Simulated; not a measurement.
# zigzag BAs nanoribbon (N = 2, H/H2 edges): bands by functional and under strain, part 2 of 4

Aim: is the zigzag BAs nanoribbon (N = 2, H/H2 edges) a metal or a semiconductor?

DFT PBE, plane waves, PAW; relaxation of a wire's period (the session's first sound run).

So far. Step 2 (Relaxing the period): The cell's length comes to 3.370 Å with no moment.

## 3. The wire at its relaxed period

This step: DFT PBE, plane waves, PAW; channels and complex bands of a perfect wire.

At the relaxed period the Bloch states of the perfect wire are found at each energy: those that move forward count the open channels, and those that decay describe how a disturbance dies away inside the wire itself. An energy step of 0.035 eV is under the 0.039 eV that the program asks for its thermal average at 300 K.

Contents of input.yaml:

```yaml
crystal:
  lattice:
    - [12.988, 0.0, 0.0]
    - [0.0, 9.448, 0.0]
    - [0.0, 0.0, 3.3699915526]
  atoms:
    - { symbol: H, position: [0.262410598, 0.5, 0.0] }
    - { symbol: B, position: [0.354281265, 0.5, 0.0] }
    - { symbol: As, position: [0.659324786, 0.5, 0.0] }
    - { symbol: H, position: [0.740537969, 0.619338146, 0.0] }
    - { symbol: H, position: [0.740537969, 0.380661854, 0.0] }
    - { symbol: As, position: [0.430266159, 0.5, 0.5] }
    - { symbol: B, position: [0.578887018, 0.5, 0.5] }
kpoints:
  mp_grid: { grid: [1, 1, 24] }
  band_path: { path: ["Γ", Z], npoints: 50 }
scf:
  occupations: { method: fermi_dirac, width: 0.05 }
hamiltonian:
  xc: pbe
output:
  transmission:
    e_range: [-2, 2]
    de: 0.035
    kmesh: [1, 1]
    reduced_basis: true
    leads: [[0, 0]]
  dos: { e_range: [-5, 4] }
  write_potential: true
  write_density: true
  volumetric_format: npy
  elf: true
```

Run with:

```
dft run input.yaml --threads 8 --pin off --max-ram 16384MiB --backend cpu --events-out ev --progress --plain --runs-dir out
```

Numbers of over 12 decimals in the logs are rounded to 6 here.

Output:

```text
[...]
Crystal: 7 atoms, lattice volume = 413.534 Å³
Basis set: ecut = 420 eV, 8135 PW (Γ)
Bands: 27, of which v1, the nominal top of the filled ones, is band 20 counted from 1 (19 counted from 0)
Symmetry: 4 space group operations
[...]
k-points: 13 of 24
[...]
SCF iter   1: F=—  HF=-10069.225639 eV  |F-HF|=—  |Δ(HF+E_count)|=         —  Δρ=3.60e-3  dr2=1.22e-1  ethr=1.77e-3  ⟨swp⟩=8.8  Hψ=1996  notcnv=0
[...]
SCF iter   8: F=-10069.206356 eV  HF=-10069.206356 eV  |F-HF|=3.11e-8  |Δ(HF+E_count)|=   2.42e-7  Δρ=2.83e-6  dr2=3.81e-8  ethr=2.56e-10  ⟨swp⟩=11.8  Hψ=1540  notcnv=0
SCF 1 converged in 8 iterations: F = -10069.206356 eV  dr2 = 3.81e-8
[...]
NSCF: frozen V_eff on 51 k-points
transmission: 5 of 30 steps passed
transmission: 10 of 30 steps passed
[...]
transmission: 30 of 30 steps passed
WARN: The output density's exchange-correlation potential varies sharply where the density is thin. Do not read a vacuum level from v_tot or v_xc, or from such a field of the output density. On a cell that repeats whose density bears no net charge and no dipole along the vacuum's axis use v_es (v_loc + v_h of the components); under efield.dipole_correction with no amplitude use v_es + v_field, which holds any externa [...]
SCF converged after 8 iterations
Free energy (F): -10069.206356 eV
[...]
Internal energy: -10069.193794 eV  (E = F + TS)
E sigma→0 (E₀):  -10069.200075 eV
Entropy (-TS):   -0.012561 eV (-1.794 meV/atom)
Fermi energy:    -1.748512 eV
[...]
--- Band table (eV; the first three rows and the last of 13) ---
  k-point 0: bands = [... 16 lower, -5.0972, -5.0444, -4.1717, -2.1493, 0.3867, 0.5031, 1.3534, 1.6581, ... 3 higher]
  k-point 1: bands = [... 16 lower, -5.0926, -5.0258, -4.2946, -2.1368, 0.4036, 0.6499, 1.4352, 1.6540, ... 3 higher]
  k-point 2: bands = [... 16 lower, -5.1129, -4.9702, -4.6215, -2.0995, 0.4427, 1.0357, 1.5983, 1.6373, ... 3 higher]
  k-point 12: bands = [... 16 lower, -6.6234, -6.4231, -3.3565, -1.2191, -0.5271, 1.0004, 1.1527, 1.3568, ... 3 higher]
--- Transmission ---
  basis      : 1073 plane waves across, 5 finite elements along
  points     : 1, standing for a mesh of 1 x 1
  filling    : by the input's occupations and mesh, since the crystals that have channels conduct as metals do. If one of these is a semiconductor, that mesh has misplaced its level
  energies   : 115 from -2.000000 to 1.990000 eV about the Fermi level, 0.035000 eV apart; the leads are filled to 0.000000 eV, and channels, transmission and decay are at -0.005000 eV
  crystal 0  : H3B2As2, at the sites [0, 0], period 3.3700 Å: whole cells are its period
    offset         : up to 0.0000 Å between an atom of the period and one for which it stands
    filled         : 2.1 meV over the level at which it is neutral
    channels       : 1.000000e0 a spin
    conductance    : 6.3141e13 S/m² at 300 K; may be off by some 0.0 % by where its bands' edges are placed, 0.0 % from the distance to neutral
```

It took 38 s on 8 threads of Intel Xeon 6975P-C (Granite Rapids), shared host; peak memory 2.1 GiB; 3.8 min of CPU time.

This step gave:

```
channels at the energy nearest the Fermi level, one spin : 1
conductance of the lead as this run defines it           : 1.0000 G₀
band gap                                                 : 0 eV
```

Open channels of the lead, one spin against energy, zero at the Fermi level:

energy (eV), open channels of the lead, one spin and a bar:
```
   -2.000       1.00 ##############################
   -1.790       1.00 ##############################
   -1.615       1.00 ##############################
   -1.405       0.00 
   -1.195       0.00 
   -0.985       0.00 
   -0.810       0.00 
   -0.600       0.00 
   -0.390       1.00 ##############################
   -0.215       1.00 ##############################
   -0.005       1.00 ##############################
    0.205       1.00 ##############################
    0.415       1.00 ##############################
    0.590       0.00 
    0.800       0.00 
    1.010       0.00 
    1.185       0.00 
    1.395       1.00 ##############################
    1.605       1.00 ##############################
    1.815       1.00 ##############################
```

The slowest values at each energy, most degenerate partners merged, listed up to 1.5 1/Å. Table of Im kz of the slowest decaying states by energy, zero at the Fermi level:

```csv
energy (eV),decay 1 (Å⁻¹),decay 2 (Å⁻¹),decay 3 (Å⁻¹),decay 4 (Å⁻¹)
-2.000,0.134,0.226,0.569,0.617
-1.790,0.159,0.233,0.565,0.620
-1.615,0.176,0.238,0.560,0.621
-1.405,0.142,0.191,0.242,0.553
-1.195,0.192,0.204,0.245,0.544
-0.985,0.214,0.222,0.246,0.500
-0.810,0.221,0.240,0.247,0.424
-0.600,0.227,0.246,0.254,0.301
-0.390,0.231,0.245,0.263,0.496
-0.215,0.233,0.243,0.268,0.481
-0.005,0.232,0.242,0.272,0.459
0.205,0.229,0.241,0.281,0.430
0.415,0.223,0.239,0.339,0.358
0.590,0.0911,0.216,0.237,0.357
0.800,0.129,0.207,0.234,0.377
1.010,0.105,0.195,0.229,0.392
1.185,0.0467,0.184,0.224,0.400
1.395,0.169,0.217,0.404,0.429
1.605,0.150,0.206,0.402,0.404
1.815,0.125,0.191,0.370,0.382
```

Electronic bands along the path, in eV, zero at the Fermi level:

```csv
point,band 17,band 18,band 19,band 20,band 21,band 22,band 23,band 24
Γ,-3.35,-3.30,-2.42,-0.40,2.14,2.25,3.10,3.41
halfway,-4.54,-3.76,-2.66,0.00,2.37,2.86,3.60,4.11
Z,-4.87,-4.67,-1.61,0.53,1.22,2.75,2.90,3.11
```

ELF in the ca plane at fractional y = 0.500, with atoms of H and B and As within 0.2 Å of it. It is the smooth field of the valence electrons, not physical close to the nuclei.

Ten even steps from '_' (0.00 × 1e-1) to '@' (10.00 × 1e-1), each cell a mean:
```
__________________________________
__________________________________
__________________________________
__________________________________
__________________________________
----::::....____________....::::--
========----::..____..::----======
....--==++++++==----==++++++==--..
::::--**##%%%%**++++**%%%%##**--::
++++**##%%%%**::____::**%%%%##**++
::::--==++++==--::::--==++++==--::
______::==++##%%%%%%%%##++==::____
....::--==++++========++++==--::..
==++**##**++--........--++**##**++
::==##%%%%##**==----==**##%%%%##==
....--**##**++========++**##**--..
@@@@%%##**--::..____..::--**##%%@@
@@@@@@@@@@**..________..**@@@@@@@@
@@@@@@@@@@**::________::**@@@@@@@@
@@@@@@@@##--____________--##@@@@@@
####**==::________________::==**##
......________________________....
__________________________________
__________________________________
```
Columns run along c (3.4 Å), rows up along a (13.0 Å). Atoms in or near the plane, at fractional coordinates: H at (0.00, 0.26), B at (0.00, 0.35), As at (0.00, 0.66), As at (0.50, 0.43), B at (0.50, 0.58).

Electrostatic potential energy in the ca plane at fractional y = 0.500, with atoms of H and B and As within 0.2 Å of it. With pseudopotentials it is smooth inside the atoms' cores, unlike the true potential.

Values in eV, 24 rows by 14 columns, each cell a mean:
```
  2   2   2   2   2   2   2   2   2   2   2   2   2   2
  2   2   2   2   2   2   2   2   2   2   2   2   2   2
  2   2   2   2   2   2   2   2   2   2   2   2   2   2
  1   2   2   2   2   2   2   2   2   2   2   2   2   2
  1   1   1   1   1   1   1   1   1   1   1   1   1   1
 -3  -3  -2  -1   0   0   0   1   0   0   0  -1  -2  -3
-17 -17 -15 -10  -4  -2  -1   0  -1  -2  -5 -11 -16 -17
  2  -2 -12 -20 -12  -4  -2  -2  -3  -5 -14 -20 -10  -1
  0  -2 -12 -19 -13 -10 -13 -15 -13 -10 -15 -19 -10  -1
-16 -16 -15 -11 -15 -34 -44 -45 -43 -30 -13 -12 -15 -16
 -3  -3  -3  -4 -11 -30 -41 -43 -41 -26  -9  -4  -3  -3
  0   0  -1  -3  -6 -11 -15 -17 -15 -10  -5  -2  -1   0
  0  -1  -3  -8 -17 -16 -10  -8 -11 -17 -15  -7  -3  -1
 -5  -5  -7 -15 -19  -4   2   2   2  -7 -19 -13  -6  -5
-38 -34 -21 -14 -17 -16 -11  -9 -12 -17 -16 -14 -24 -35
-46 -45 -33 -13  -6  -7  -8  -9  -8  -6  -7 -16 -36 -45
-28 -21 -10  -4  -1   0   0   0   0   0  -1  -4 -12 -23
-44 -28  -6   0   2   2   2   2   2   2   1   0  -8 -33
 -9  -4   0   1   2   2   2   2   2   2   2   1  -1  -5
  2   2   2   2   2   2   2   2   2   2   2   2   2   2
  2   2   2   2   2   2   2   2   2   2   2   2   2   2
  2   2   2   2   2   2   2   2   2   2   2   2   2   2
  2   2   2   2   2   2   2   2   2   2   2   2   2   2
  2   2   2   2   2   2   2   2   2   2   2   2   2   2
```
Columns run along c (3.4 Å; values clipped at the 3rd and 97th percentile), rows up along a (13.0 Å). Atoms in or near the plane, at fractional coordinates: H at (0.00, 0.26), B at (0.00, 0.35), As at (0.00, 0.66), As at (0.50, 0.43), B at (0.50, 0.58).

Valence density in the ca plane at fractional y = 0.500, with atoms of H and B and As within 0.2 Å of it. It is the smooth field of the valence electrons, not physical close to the nuclei.

Ten steps, logarithmic in the rise over the least value, from '0' (0 e/Å³) to '9' (27 e/Å³), each cell a mean:
```
00000000000000000
00000000000000000
00000000000000000
00000000000000000
00000000000000000
11000000000000001
33221000000001223
98742211111122478
98743222222223478
43322222222222233
11111222222221111
00001122332211000
00011246776421100
11222468998642221
22333345665433332
22222211111122222
33221100000011223
43211000000001123
11100000000000011
00000000000000000
00000000000000000
00000000000000000
00000000000000000
00000000000000000
```
Columns run along c (3.4 Å), rows up along a (13.0 Å). Atoms in or near the plane, at fractional coordinates: H at (0.00, 0.26), B at (0.00, 0.35), As at (0.00, 0.66), As at (0.50, 0.43), B at (0.50, 0.58).

By hand: the program gives 6.3141 × 10^13 S/m² over the cell's cross-section of 122.71 Å² = 1.227 × 10^-18 m², so one cell conducts 7.748 × 10^-5 S. Divided by G0 = 2e²/h = 7.748 × 10^-5 S this is 1.00 G0, a resistance of 12.9 kΩ.

At the computed energy nearest the Fermi level there are 1 channel a spin, and the thermal average gives 1.000 G₀.

## 4. Levels at the same atoms, level LDA, cutoff 420 eV

This step: DFT LDA, plane waves, PAW; bands of a perfect wire at the PBE geometry.

The atoms stay at the PBE geometry and the functional changes. At fixed atoms LDA and the gradient-corrected functionals usually give like bands; this run checks that. Against the first PBE run of this kind, the mesh along the wire has 18 points against 24.

input.yaml, the sections that differ from step 3:

```yaml
kpoints:
  mp_grid: { grid: [1, 1, 18] }
  band_path: { path: ["Γ", Z], npoints: 50 }
hamiltonian:
  xc: lda
# crystal, scf: as in step 3
# output: removed
```

Output:

```text
[...]
Crystal: 7 atoms, lattice volume = 413.534 Å³
Basis set: ecut = 420 eV, 8135 PW (Γ)
Bands: 27, of which v1, the nominal top of the filled ones, is band 20 counted from 1 (19 counted from 0)
Symmetry: 4 space group operations
[...]
k-points: 10 of 18
[...]
SCF iter   1: F=—  HF=-9890.461229 eV  |F-HF|=—  |Δ(HF+E_count)|=         —  Δρ=4.00e-3  dr2=1.59e-1  ethr=1.77e-3  ⟨swp⟩=9.0  Hψ=1530  notcnv=0
[...]
SCF iter   9: F=-9890.430118 eV  HF=-9890.430118 eV  |F-HF|=1.30e-8  |Δ(HF+E_count)|=   1.10e-8  Δρ=2.20e-6  dr2=2.88e-8  ethr=2.56e-10  ⟨swp⟩=11.5  Hψ=972  notcnv=0
SCF 1 converged in 9 iterations: F = -9890.430118 eV  dr2 = 2.88e-8
[...]
SCF converged after 9 iterations
Free energy (F): -9890.430118 eV
[...]
Internal energy: -9890.416944 eV  (E = F + TS)
E sigma→0 (E₀):  -9890.423531 eV
Entropy (-TS):   -0.013175 eV (-1.882 meV/atom)
Fermi energy:    -1.910027 eV
[...]
--- Band table (eV; the first three rows and the last of 10) ---
  k-point 0: bands = [... 16 lower, -5.2212, -5.2100, -4.3518, -2.2990, 0.2071, 0.2679, 1.2027, 1.4511, ... 3 higher]
  k-point 1: bands = [... 16 lower, -5.2130, -5.1880, -4.5643, -2.2770, 0.2339, 0.5224, 1.3532, 1.4433, ... 3 higher]
  k-point 2: bands = [... 16 lower, -5.2642, -5.0893, -5.0851, -2.2125, 0.2878, 1.1038, 1.4061, 1.6171, ... 3 higher]
  k-point 9: bands = [... 16 lower, -6.8148, -6.5029, -3.5306, -1.4246, -0.7371, 0.6920, 0.9479, 1.1756, ... 3 higher]
```

Run time: 2.5 s. Hardware: 8 threads; peak memory 0.99 GiB.

Numbers from this step:

- energy at zero smearing: -9890.4235 eV

The electronic bands at the labelled points (eV, zero at the Fermi level):

```csv
point,band 17,band 18,band 19,band 20,band 21,band 22,band 23,band 24
Γ,-3.31,-3.30,-2.44,-0.39,2.12,2.18,3.11,3.36
halfway,-4.54,-3.72,-2.67,0.00,2.30,2.82,3.53,4.15
Z,-4.90,-4.59,-1.62,0.49,1.17,2.60,2.86,3.09
```

Bands cross the Fermi level, as under PBE at the relaxed period.

## 5. Levels at the same atoms, level PBEsol, cutoff 420 eV

This step: DFT PBEsol, plane waves, PAW; bands of a perfect wire at the PBE geometry.

The atoms stay at the PBE geometry and the functional changes. At fixed atoms LDA and the gradient-corrected functionals usually give like bands; this run checks that. Against the first PBE run of this kind, the mesh along the wire has 18 points against 24.

input.yaml: that of step 4 with these lines changed.

```diff
@@ -19,2 +19,2 @@
 hamiltonian:
-  xc: lda
+  xc: pbesol
```

Output:

```text
[...]
Crystal: 7 atoms, lattice volume = 413.534 Å³
Basis set: ecut = 420 eV, 8135 PW (Γ)
Bands: 27, of which v1, the nominal top of the filled ones, is band 20 counted from 1 (19 counted from 0)
Symmetry: 4 space group operations
[...]
k-points: 10 of 18
[...]
--- Band table (eV; the first three rows and the last of 10) ---
  k-point 0: bands = [... 16 lower, -5.0749, -5.0710, -4.1840, -2.1533, 0.4045, 0.4551, 1.3652, 1.6482, ... 3 higher]
  k-point 1: bands = [... 16 lower, -5.0733, -5.0418, -4.3984, -2.1313, 0.4451, 0.7018, 1.5186, 1.6396, ... 3 higher]
  k-point 2: bands = [... 16 lower, -5.1251, -4.9431, -4.9240, -2.0667, 0.5027, 1.3016, 1.5999, 1.7728, ... 3 higher]
  k-point 9: bands = [... 16 lower, -6.6576, -6.3899, -3.3827, -1.2551, -0.5637, 0.9316, 1.1330, 1.3357, ... 3 higher]
[key lines of the parts left out:]
SCF converged after 9 iterations
Free energy (F): -9975.388322 eV
Fermi energy:    -1.760140 eV
```

Wall time 2.4 s (8 threads); peak memory 0.99 GiB.

The electronic bands at the labelled points (eV, zero at the Fermi level):

```csv
point,band 17,band 18,band 19,band 20,band 21,band 22,band 23,band 24
Γ,-3.31,-3.31,-2.42,-0.39,2.16,2.22,3.13,3.41
halfway,-4.54,-3.74,-2.67,0.00,2.39,2.85,3.59,4.16
Z,-4.90,-4.63,-1.62,0.51,1.20,2.69,2.89,3.10
```

Bands cross the Fermi level, as under PBE at the relaxed period.

## 6. Another level of theory, level r2SCAN, cutoff 500 eV

This step: DFT r2SCAN, plane waves, PAW; bands of a perfect wire at the PBE geometry.

The atoms stay at the PBE geometry and the functional changes. r2SCAN also reads the kinetic-energy density; it often gives larger moments and wider gaps than PBE, at a higher cost. Against the first PBE run of this kind, the cutoff is 500 eV against 420 and the mesh along the wire has 18 points against 24.

input.yaml: that of step 5 with these lines changed.

```diff
@@ -19,2 +19,2 @@
 hamiltonian:
-  xc: pbesol
+  xc: r2scan
```

Output:

```text
[...]
Crystal: 7 atoms, lattice volume = 413.534 Å³
Basis set: ecut = 500 eV, 10465 PW (Γ), exchange–correlation on 384×288×100 points (64 copies of the dense FFT grid, shifted against one another)
Bands: 27, of which v1, the nominal top of the filled ones, is band 20 counted from 1 (19 counted from 0)
Symmetry: 4 space group operations
[...]
k-points: 10 of 18
[...]
--- Band table (eV; the first three rows and the last of 10) ---
  k-point 0: bands = [... 16 lower, -5.3679, -5.3189, -4.3850, -2.1904, 0.6652, 0.8565, 1.6306, 1.9750, ... 3 higher]
  k-point 1: bands = [... 16 lower, -5.3651, -5.2840, -4.6071, -2.1665, 0.8233, 0.9991, 1.8085, 1.9623, ... 3 higher]
  k-point 2: bands = [... 16 lower, -5.4191, -5.1802, -5.1556, -2.0964, 0.9014, 1.6340, 1.9094, 2.0752, ... 3 higher]
  k-point 9: bands = [... 16 lower, -6.9552, -6.8092, -3.5568, -1.1095, -0.4822, 1.2296, 1.4293, 1.5145, ... 3 higher]
[key lines of the parts left out:]
SCF converged after 9 iterations
Free energy (F): -10087.606454 eV
Fermi energy:    -1.754997 eV
```

Elapsed: 5.1 s, on 8 threads; peak memory 1.6 GiB; 38 s of CPU time.

Electronic bands along the path, in eV, zero at the Fermi level:

```csv
point,band 17,band 18,band 19,band 20,band 21,band 22,band 23,band 24
Γ,-3.61,-3.56,-2.63,-0.44,2.42,2.61,3.39,3.73
halfway,-4.86,-4.06,-2.89,0.00,2.75,3.08,3.92,4.46
Z,-5.20,-5.05,-1.80,0.65,1.27,2.98,3.18,3.27
```

Bands cross the Fermi level, as under PBE at the relaxed period.

[end of part 2 of 4]

[Logs are printed without paths, hosts, clocks, repeated set-up lines and the standing remarks that a program may print on its own settings, such as how far it seeks lower states.]

[Hosts, paths, dates, database ids (printed as entryN), source tags and the programs' standing remarks are cut or masked in the printed files.]
